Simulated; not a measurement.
# YN (model cell, started as CsCl type): following an unstable mode

Which phase does YN (model cell, started as CsCl type) fall into along its unstable mode, and how much energy does it gain?

Calculated with an electronic-structure code; DFT LDA, scalar-relativistic, plane waves, PAW.

The structure was built from a prototype and need not be the compound's stable phase.

## 1. The structure

The structure is cubic, space group Pm-3m (No. 221). Conventional cell: a = 2.932 Å, b = 2.932 Å, c = 2.932 Å, α = 90.00°, β = 90.00°, γ = 90.00°. Nearest to Y lie 8 N at 2.54 Å. N has 8 Y at 2.54 Å nearest. Farther neighbours and most contacts between anions are not listed.

## 2. Response at finite wavevector

The cell comes from relaxations at this level that are not shown. Stability and thermal properties need the whole zone. Linear response on a 4×4×4 q mesh gives force constants as far as a supercell of that size would.

The input, input.yaml:

```yaml
crystal:
  lattice:
    - [2.9320316301, 0.0, 0.0]
    - [0.0, 2.9320316301, 0.0]
    - [0.0, 0.0, 2.9320316301]
  atoms:
    - { symbol: "Y", position: [0.0, 0.0, 0.0] }
    - { symbol: "N", position: [0.5, 0.5, 0.5] }
kpoints:
  mp_grid: { grid: [12, 12, 12] }
hamiltonian:
  xc: lda
scf:
  occupations: { method: methfessel_paxton, width: 0.15 }
output:
  eigenvalues: true
phonons:
  method: dfpt
  qmesh: [4, 4, 4]
  temperatures: { t_max: 1000, t_step: 50 }
  qpath:
    path:
      - [[0.0, 0.0, 0.0], [0.0, 0.5, 0.0], [0.5, 0.5, 0.0], [0.0, 0.0, 0.0], [0.5, 0.5, 0.5], [0.0, 0.5, 0.0]]
      - [[0.5, 0.5, 0.5], [0.5, 0.5, 0.0]]
    npoints: 10
```

Launch:

```
> dft run input.yaml --threads 4 --pin off --max-ram 7168MiB --backend cpu --events-out ev --progress --plain --runs-dir out
```

Numbers of over 12 decimals in the logs are rounded to 6 here.

Log:

```text
Engine: dft, x86_64-unknown-linux-gnu
Pseudopotentials: kind: paw
Pseudopotential: Y, paw, valence charge 11, recommended cutoff 420 eV (normal), Y.paw
Pseudopotential: N, paw, valence charge 5, recommended cutoff 420 eV (normal), N.paw
Functional definition: SPW92
  exchange = slater_x
  correlation = pw_c
Crystal: 2 atoms, lattice volume = 25.206 Å³
Basis set: ecut = 420 eV, 485 PW (Γ), exchange–correlation on 40×40×40 points (8 copies of the dense FFT grid, shifted against one another)
Bands: 12, of which v1, the nominal top of the filled ones, is band 8 counted from 1 (7 counted from 0)
Symmetry: 48 space group operations
k-points: 84 of 1728
Non-local potential: Y, projectors of the file, l = 0: 3, l = 1: 2, l = 2: 2, l = 3: 1
Non-local potential: N, projectors of the file, l = 0: 2, l = 1: 2, l = 2: 1
PAW form: soft (Blöchl's): semilocal exchange-correlation on the pseudo side does not see the compensation charge
PAW frozen core: Y, regenerated for the run's functional, and the local potential with it (the file was generated under x = pbe(κ = 0.804, μ = 0.219515), c = pbe(β = 0.066725))
PAW frozen core: N, regenerated for the run's functional, and the local potential with it (the file was generated under x = pbe(κ = 0.804, μ = 0.219515), c = pbe(β = 0.066725))
PAW one-centre angular grid: Y, 590 points (default); XC on 64 Gauss nodes
PAW one-centre angular grid: N, 110 points (default); XC on 64 Gauss nodes
Initial density: superposition of atomic densities (neutral atoms: chi_scale 0, normalization atom), corrected by the library's trained network
Initial wavefunctions: pseudopotential atomic-orbital guess
Functional: x = slater, c = lda
SCF iter   1: F=—  HF=-4121.465863 eV  |F-HF|=—  |Δ(HF+E_count)|=         —  Δρ=8.30e-3  dr2=9.59e-3  ethr=1.77e-3  ⟨swp⟩=5.0  Hψ=5231  notcnv=0
preconditioner: auto → none  [metal: Δε(μ)=0.030 eV  Ē_g=16.872 eV  σ=0.150 eV  W_gap=0.17  n_scr=6 (ndim 8)  ℏωp=27.7 eV  f_vac=0.000  D(μ)=0.38/eV (n_scr^D=0)  sad-step TF]
SCF iter   2: F=—  HF=-4121.464048 eV  |F-HF|=—  |Δ(HF+E_count)|=   1.82e-3  S|Δr|=    0.00e0  Δρ=4.73e-3  dr2=3.28e-3  ethr=5.99e-5  ⟨swp⟩=1.0  Hψ=1685  notcnv=0
SCF iter   3: F=—  HF=-4121.463344 eV  |F-HF|=—  |Δ(HF+E_count)|=   7.04e-4  S|Δr|=    0.00e0  Δρ=4.95e-4  dr2=6.05e-5  ethr=2.05e-5  ⟨swp⟩=2.1  Hψ=1248  notcnv=0
SCF iter   4: F=—  HF=-4121.463325 eV  |F-HF|=—  |Δ(HF+E_count)|=   1.89e-5  S|Δr|=    0.00e0  Δρ=1.40e-4  dr2=3.77e-6  ethr=3.78e-7  ⟨swp⟩=2.5  Hψ=1696  notcnv=0
SCF iter   5: F=—  HF=-4121.463324 eV  |F-HF|=—  |Δ(HF+E_count)|=   2.08e-7  S|Δr|=    0.00e0  Δρ=2.77e-5  dr2=1.92e-7  ethr=2.36e-8  ⟨swp⟩=2.0  Hψ=1632  notcnv=0
SCF iter   6: F=—  HF=-4121.463325 eV  |F-HF|=—  |Δ(HF+E_count)|=   4.70e-7  S|Δr|=    0.00e0  Δρ=6.53e-6  dr2=1.05e-8  ethr=1.20e-9  ⟨swp⟩=2.4  Hψ=1578  notcnv=0
SCF iter   7: F=—  HF=-4121.463325 eV  |F-HF|=—  |Δ(HF+E_count)|=   2.16e-9  S|Δr|=    0.00e0  Δρ=1.48e-6  dr2=4.75e-10  ethr=6.55e-11  ⟨swp⟩=1.9  Hψ=1153  notcnv=0
SCF iter   8: F=-4121.463325 eV  HF=-4121.463325 eV  |F-HF|=1.82e-12  |Δ(HF+E_count)|=  9.19e-11  S|Δr|=    0.00e0  Δρ=7.17e-8  dr2=9.48e-13  ethr=1.00e-12  ⟨swp⟩=4.2  Hψ=4432  notcnv=0
SCF 1 converged in 8 iterations: F = -4121.463325 eV  dr2 = 9.48e-13
  greatest PAW one-centre occupation: 0.992 electrons in one spin orbital (limit 2), on the Y atom at site 0 (counted from 0), in its partial waves of l = 0
Initial density: read from a saved state, or passed on in memory by an earlier SCF of this step, an earlier step, the calling program or the single point that the run made first
iter 1 solved again at ethr=1.64e-7 eV; its pass at ethr=3.10e-3 eV (dr2=2.62e-5 eV) is discarded
SCF iter   1: F=—  HF=-4121.463326 eV  |F-HF|=—  |Δ(HF+E_count)|=         —  Δρ=4.51e-7  dr2=2.02e-11  ethr=1.64e-7  ⟨swp⟩=2.8  Hψ=7946  notcnv=0
eigensolver tolerance schedule: the retry pair's looser diagonalisation over-reported the residual by 1299952.02 of it (diagonalisation noise at an unbounded share of the residual, at the tolerance the schedule requests for it); recorded, not acted on — ethr = c·dr2/N_el stays at c = 1.0e-1
preconditioner: auto → none  [metal: Δε(μ)=0.005 eV  Ē_g=16.884 eV  σ=0.150 eV  W_gap=0.03  n_scr=6 (ndim 8)  ℏωp=27.7 eV  f_vac=0.000  D(μ)=0.37/eV (n_scr^D=0)]
SCF iter   2: F=—  HF=-4121.463325 eV  |F-HF|=—  |Δ(HF+E_count)|=   9.29e-7  S|Δr|=    0.00e0  Δρ=2.52e-7  dr2=7.15e-12  ethr=1.00e-12  ⟨swp⟩=2.0  Hψ=4447  notcnv=0
SCF iter   3: F=-4121.463325 eV  HF=-4121.463325 eV  |F-HF|=0.00e0  |Δ(HF+E_count)|=    0.00e0  S|Δr|=    0.00e0  Δρ=1.51e-7  dr2=2.36e-12  ethr=1.00e-12  ⟨swp⟩=1.0  Hψ=2352  notcnv=0
SCF 2 converged in 3 iterations: F = -4121.463325 eV  dr2 = 2.36e-12
phonons: the bands overlap, so this run is a metal and interpolates without the dipole-dipole term. If the crystal is really an insulator or semiconductor, its LO-TO splitting is missing
NSCF: frozen V_eff on 84 k-points
NSCF: frozen V_eff on 196 k-points
DFPT response loops at q = (0, 0, 0) (fractional): preconditioner auto → Kerker (q_TF=auto, 2.529 Å⁻¹) (partly filled bands, converged f_vac=0.000); β = 1.00, the filter's whole step (`scf.mixing.beta` (0.50) is not read by the response loops under this deck's `scf.mixing.preconditioner`; to damp them name `kerker` or `kerker_dos`, under which they read `scf.mixing.beta`, and type it under 1.00, their step now; both keys bind the ground state too); Broyden in place of MSR1
NSCF: frozen V_eff on 1176 k-points
DFPT response loops at q = (0, 0, 0.25) (fractional): mixed as the last ones told, above
NSCF: frozen V_eff on 686 k-points
DFPT response loops at q = (0, 0, -0.5) (fractional): mixed as the last ones told, above
NSCF: frozen V_eff on 2016 k-points
DFPT response loops at q = (0, 0.25, 0.25) (fractional): mixed as the last ones told, above
NSCF: frozen V_eff on 1176 k-points
DFPT response loops at q = (0, 0.25, -0.5) (fractional): mixed as the last ones told, above
NSCF: frozen V_eff on 686 k-points
DFPT response loops at q = (0, -0.5, -0.5) (fractional): mixed as the last ones told, above
NSCF: frozen V_eff on 1872 k-points
DFPT response loops at q = (0.25, 0.25, 0.25) (fractional): mixed as the last ones told, above
NSCF: frozen V_eff on 2016 k-points
DFPT response loops at q = (0.25, 0.25, -0.5) (fractional): mixed as the last ones told, above
NSCF: frozen V_eff on 1176 k-points
DFPT response loops at q = (0.25, -0.5, -0.5) (fractional): mixed as the last ones told, above
NSCF: frozen V_eff on 392 k-points
DFPT response loops at q = (-0.5, -0.5, -0.5) (fractional): mixed as the last ones told, above
SCF converged after 8 iterations
Stability not checked: this state was not tested for a lower state beside it, because cold or Methfessel-Paxton smearing, or corrected tetrahedra, fill the levels in a way that the test cannot read (fill_not_monotonic; see scf.lower_state_search)
Free energy (F): -4121.463325 eV
Harris-Foulkes:  -4121.463325 eV  (|F-HF|=1.82e-12)
Internal energy: -4121.463272 eV  (E = F + TS)
E sigma→0 (E₀):  -4121.463312 eV
Entropy (-TS):   -0.000053 eV (-0.027 meV/atom)
Fermi energy:    14.724439 eV
--- Per-component energies (eV) ---
  E_band       = -17.701175
  E_kinetic    = 439.657158
  E_local      = -500.826042  (includes V_loc(G=0)·N_el)
  E_nonlocal   = 100.569035
  E_hartree    = 148.808817
  E_xc         = -234.220980
  E_vxc        = -278.526779  (∫ρ·V_xc dr)
  E_paw        = -2842.036863  (= ΣΔE_a)
  E_vpaw       = -76.192249  (= ΣTr[D̂ρ^β])
  E_aug_tail   = 0.000090  (compensation charges beyond the density's cutoff)
  E_ewald      = -1233.824115
  E_core_change = 0.409630  (= ΣΔE_core)
  E_smearing   = -0.000053  (= −TS)
  E_closure    = -0.000000  (closes the sum)
  Σ components = -4121.463325   (vs F -4121.463325, Δ=0.00e0)
--- Band table (eV; the first three rows and the last of 84) ---
  k-point 0: bands = [... 4 lower, 1.0711, 13.9034, 13.9034, 14.8219, 14.8219, 14.8219, 20.4088, 22.1621]
  k-point 1: bands = [... 4 lower, 1.2081, 13.5485, 13.9680, 14.7242, 14.7242, 15.1345, 20.7595, 22.1579]
  k-point 2: bands = [... 4 lower, 1.5707, 12.6574, 14.1523, 14.4586, 14.4586, 16.0851, 21.5890, 22.1733]
  k-point 83: bands = [... 4 lower, 3.4789, 9.6366, 9.6366, 9.6366, 23.0535, 23.0535, 23.0535, 25.0319]
--- Phonons (Γ-DFPT): 2 representative perturbations + reference (Σ response iterations 5) ---
  ASR residual: 7.026e-5 → 0.000e0 eV/Å²; symmetrization residual: 9.933e-7 eV/Å²
  ASR residual per site (eV/Å²): 7.03e-5 2.49e-5
  Γ frequencies (cm⁻¹): -213.59 -213.59 -213.59 0.00 0.00 0.00
--- Phonons (arbitrary-q DFPT): 10 irreducible q on the 4×4×4 mesh ---
  q = [0.0000, 0.0000, 0.0000] (star 1, of the zone-centre solve; hermiticity 9.79e-7, symmetrization 1.01e-12): -213.59 -213.59 -213.59 -0.00 0.00 0.00
  q = [0.0000, 0.0000, 0.2500] (star 6, 4 solved perturbations in 1848 linear systems a pass and spin channel, the states on 588 of 1728 k-point pairs; hermiticity 1.31e-7, symmetrization 4.21e-14): -158.02 -158.02 60.10 60.10 196.07 452.44
  q = [0.0000, 0.0000, -0.5000] (star 3, 4 solved perturbations in 1078 linear systems a pass and spin channel, the states on 343 of 1728 k-point pairs; hermiticity 8.00e-9, symmetrization 2.13e-9): -153.92 -153.92 182.40 182.40 275.18 551.55
  q = [0.0000, 0.2500, 0.2500] (star 12, 4 solved perturbations in 3108 linear systems a pass and spin channel, the states on 1008 of 1728 k-point pairs; hermiticity 1.14e-7, symmetrization 5.69e-14): -145.81 -84.38 162.82 167.05 341.94 470.47
  q = [0.0000, 0.2500, -0.5000] (star 12, 6 solved perturbations on 588 of 1728 k-point pairs; hermiticity 9.40e-8, symmetrization 1.76e-9): -162.99 -124.14 138.92 244.44 369.62 502.76
  q = [0.0000, -0.5000, -0.5000] (star 3, 4 solved perturbations in 1078 linear systems a pass and spin channel, the states on 343 of 1728 k-point pairs; hermiticity 4.32e-8, symmetrization 1.28e-11): -271.34 -171.66 232.73 232.73 436.40 436.40
  q = [0.2500, 0.2500, 0.2500] (star 8, 2 solved perturbations on 936 of 1728 k-point pairs; hermiticity 7.03e-8, symmetrization 7.17e-14): 131.48 144.67 144.67 363.50 363.50 432.28
  q = [0.2500, 0.2500, -0.5000] (star 12, 4 solved perturbations in 3108 linear systems a pass and spin channel, the states on 1008 of 1728 k-point pairs; hermiticity 6.16e-8, symmetrization 1.84e-8): 117.90 124.03 224.96 327.40 384.61 475.93
  q = [0.2500, -0.5000, -0.5000] (star 6, 4 solved perturbations in 1848 linear systems a pass and spin channel, the states on 588 of 1728 k-point pairs; hermiticity 2.62e-8, symmetrization 1.20e-8): 100.24 216.86 216.86 339.90 445.55 445.55
  q = [-0.5000, -0.5000, -0.5000] (star 1, 2 solved perturbations on 196 of 1728 k-point pairs; hermiticity 1.03e-9, symmetrization 5.13e-10): 201.99 201.99 201.99 458.18 458.18 458.18
  sum rule: each row above includes the acoustic sum rule's correction from the zone centre's row sums; it moved no ω² by more than (0.70 cm⁻¹)²
  mesh force constants: q→R imaginary residual 6.56e-19; ASR residual 7.026e-5 → 0.000e0 eV/Å²; symmetrization residual 7.994e-15 eV/Å²
  interpolated dispersion: 62 rows × 6 modes
  density of states and harmonic sums: on the 24×24×24 q-mesh, interpolated from the force constants of a 4×4×4 supercell (no non-analytic term)
  largest difference from the sums on the solved wave vectors: F 9.07e-3 eV, S 8.95e-6 and C_V 2.43e-6 eV/K
  zero-point energy: 0.082490 eV/cell   skipped modes (ω ≤ 0): 589, of them read as no rigid motion or as one in doubt: 586 (1.219e0 modes/cell left out, lowest -271.34 cm⁻¹)   left out of the sums: 2.03e-1 of the cell's modes: C_V's classical limit lies that fraction below 3 k_B per atom; for a crystal, a wire or a layer, F and S can be off by more, and a phonons.interpolated_qmesh denser along its periods is the remedy for the sampling
```

Elapsed: 1.7 min, on 4 threads of Intel Xeon Platinum 8259CL at 2.50GHz (Skylake/Cascade Lake), shared host; peak memory 1.1 GiB.

In the SCF lines HF is the Harris–Foulkes energy and dr2 the Hartree energy of the density residual, in eV; the loop may stop once dr2 is under the threshold and the program's other checks hold. Hψ counts applications of the Hamiltonian.

This step gave:

| Property | Result |
| --- | --- |
| volume per atom | 12.60 Å³ |
| gap on the k-mesh | 0 eV |
| sum-rule residual before enforcement | 7.03e-5 eV/Å² |
| lowest frequency on the path | -271.3 cm⁻¹ |
| point group | m-3m |
| highest frequency on the path or at a solved wavevector | 551.5 cm⁻¹ |
| highest optical mode at the zone centre (no LO-TO term) | -213.6 cm⁻¹ |
| lowest optical zone-centre mode | -213.6 cm⁻¹ |
| lowest mode on the q mesh (acoustic modes at Γ apart) | -271.3 cm⁻¹ |

Frequencies (cm⁻¹) solved at each irreducible wavevector; negative means imaginary. Frequencies by wavevector, by row:

```
q in reciprocal lattice units  star  mode 1  mode 2  mode 3  mode 4  mode 5  mode 6
                        0 0 0     1  -213.6  -213.6  -213.6       0       0       0
                     0 0 0.25     6    -158    -158    60.1    60.1   196.1   452.4
                     0 0 -0.5     3  -153.9  -153.9   182.4   182.4   275.2   551.5
                  0 0.25 0.25    12  -145.8   -84.4   162.8   167.1   341.9   470.5
                  0 0.25 -0.5    12    -163  -124.1   138.9   244.4   369.6   502.8
                  0 -0.5 -0.5     3  -271.3  -171.7   232.7   232.7   436.4   436.4
               0.25 0.25 0.25     8   131.5   144.7   144.7   363.5   363.5   432.3
               0.25 0.25 -0.5    12   117.9     124     225   327.4   384.6   475.9
               0.25 -0.5 -0.5     6   100.2   216.9   216.9   339.9   445.6   445.6
               -0.5 -0.5 -0.5     1     202     202     202   458.2   458.2   458.2
```

Interpolated from a 4×4×4 q mesh. Phonon branches along the path, in cm⁻¹:

```
    point  branch 1  branch 2  branch 3  branch 4  branch 5  branch 6
        Γ      -214      -214      -214         0         0         0
  halfway      -158      -158        60        60       196       452
        X      -154      -154       182       182       275       552
  halfway      -163      -124       139       244       370       503
        M      -271      -172       233       233       436       436
  halfway      -146       -84       163       167       342       470
        Γ      -214      -214      -214         0         0         0
  halfway       132       145       145       364       364       432
        R       202       202       202       458       458       458
  halfway       118       124       225       327       385       476
        X      -154      -154       182       182       275       552
jump to R       202       202       202       458       458       458
  halfway       100       217       217       340       446       446
        M      -271      -172       233       233       436       436
```

The phonon branches as a text plot (rows in cm⁻¹):

```
    534 |     ******                                  ****
    500 |    *      *      **                        *
    466 |   *        **  **  *              *********     ***
    432 |            *****    *        ******    ***       * ****
    397 |           *     *              **       * *       *
    363 |                  **        ** *          *
    329 |          *         * *                    **       *
    294 |  *      *           *        *             **
    260 |     ******                                   ***
    226 |    *      *******    *    ***           **** *    *****
    192 |   *  ***  **    ***   *          ********   ******
    157 | *   *              *          ***        *       **
    123 |  * *    *           * *   *  **           *         *
     89 |          *           *       *                     *
     54 |*  *                  *** * **              *
     20 | *        *               **
    -14 |*                       **
    -48 | **                    *
    -83 |         *          ***                      *
   -117 |                  **   *  **                  *      *
   -151 |   **********   ******* *                      **     **
   -186 |***        * *** *     ** *                           *
   -220 |*           *   *       **
   -254 |             ***                                       *
         Γ      X      M          Γ            R        X|R     M
```

Symmetry leaves 10 wavevectors to solve. The lowest mode among them, the acoustic zeros apart, lies at q = (0, -0.5, -0.5) and is imaginary, 271.3i cm⁻¹, so the energy falls along it.

## 3. The mode frozen in, largest atomic shift 0 Å

The mode followed lies at Γ with frequency 213.6i cm⁻¹ and is 3-fold degenerate, one of the unstable modes though not the softest. At small amplitude the distorted cell has space group no. 160 by a symmetry search on the positions. The undistorted cell that holds it gives the zero of energy on the same k mesh.

input.yaml, the sections that differ from step 2:

```yaml
output:
  forces: true
  stress: true
  eigenvalues: true
# crystal, kpoints, hamiltonian, scf: as in step 2
# phonons: removed
```

Log:

```text
[...]
Crystal: 2 atoms, lattice volume = 25.206 Å³
Basis set: ecut = 420 eV, 485 PW (Γ)
Bands: 12, of which v1, the nominal top of the filled ones, is band 8 counted from 1 (7 counted from 0)
Symmetry: 48 space group operations
[...]
k-points: 84 of 1728
[...]
--- Band table (eV; the first three rows and the last of 84) ---
  k-point 0: bands = [... 4 lower, 1.0712, 13.9034, 13.9034, 14.8219, 14.8219, 14.8219, 20.4088, 22.1620]
  k-point 1: bands = [... 4 lower, 1.2081, 13.5485, 13.9680, 14.7243, 14.7243, 15.1346, 20.7596, 22.1578]
  k-point 2: bands = [... 4 lower, 1.5708, 12.6574, 14.1523, 14.4586, 14.4586, 16.0851, 21.5891, 22.1733]
  k-point 83: bands = [... 4 lower, 3.4789, 9.6367, 9.6367, 9.6367, 23.0536, 23.0536, 23.0536, 25.0319]
[key lines of the parts left out:]
SCF converged after 6 iterations
Free energy (F): -4121.463324 eV
Fermi energy:    14.724462 eV
P = ⅓ Tr σ = 0.0010 GPa (0.010 kbar)
```

Wall time 0.6 s (4 threads); peak memory 0.36 GiB.

This step gave:

```
pressure                         : 9.66e-4 GPa
energy from the undistorted cell : 0 meV/atom
```

The run ends at a pressure of 0.00 GPa.

## 4. The mode frozen in, largest atomic shift 0.22 Å

The atoms are moved along the unstable eigenvector, the largest shift by 0.22 Å, with the cell fixed.

input.yaml, the sections that differ from step 3:

```yaml
crystal:
  lattice:
    - [2.9320316301, 0.0, 0.0]
    - [0.0, 2.9320316301, 0.0]
    - [0.0, 0.0, 2.9320316301]
  atoms:
    - { symbol: "Y", position: [0.0068250879, -0.0068250879, -0.0068250879] }
    - { symbol: "N", position: [0.4566795058, 0.5433204942, 0.5433204942] }
# kpoints, hamiltonian, scf, output: as in step 3
```

Log:

```text
[...]
Crystal: 2 atoms, lattice volume = 25.206 Å³
Basis set: ecut = 420 eV, 485 PW (Γ)
Bands: 12, of which v1, the nominal top of the filled ones, is band 8 counted from 1 (7 counted from 0)
Symmetry: 6 space group operations
[...]
k-points: 189 of 1728 (time reversal used)
[...]
--- Band table (eV; the first three rows and the last of 189) ---
  k-point 0: bands = [... 4 lower, 1.1126, 13.1706, 13.1706, 14.7449, 15.6427, 15.6427, 20.2177, 22.2672]
  k-point 1: bands = [... 4 lower, 1.2491, 13.0187, 13.2195, 14.6571, 15.5570, 15.7300, 20.5674, 22.1304]
  k-point 2: bands = [... 4 lower, 1.6091, 12.4076, 13.3467, 14.4243, 15.3392, 16.3419, 21.3724, 22.0651]
  k-point 188: bands = [... 4 lower, 3.2629, 9.6415, 9.6415, 9.9657, 22.4629, 22.7893, 22.7893, 25.0810]
[key lines of the parts left out:]
SCF converged after 5 iterations
Free energy (F): -4121.495750 eV
Fermi energy:    14.810123 eV
P = ⅓ Tr σ = 3.3880 GPa (33.880 kbar)
```

Run time: 1.3 s. Hardware: 4 threads; peak memory 0.42 GiB; 4.2 s of CPU time.

Numbers from this step:

```yaml
pressure: 3.388 GPa
gap_on_the_k_mesh: 0.2584 eV
energy_from_the_undistorted_cell: -16.27 meV/atom
```

The energy, extrapolated to zero smearing, is -16.27 meV/atom against the undistorted cell.

The run ends at a pressure of 3.39 GPa, with forces up to 0.044 eV/Å.

(Part 1 of 3 ends here.)

[Logs are printed without paths, hosts, clocks, repeated set-up lines and the standing remarks that a program may print on its own settings, such as how far it seeks lower states.]

[Hosts, paths, dates, database ids (printed as entryN), source tags and the programs' standing remarks are cut or masked in the printed files.]
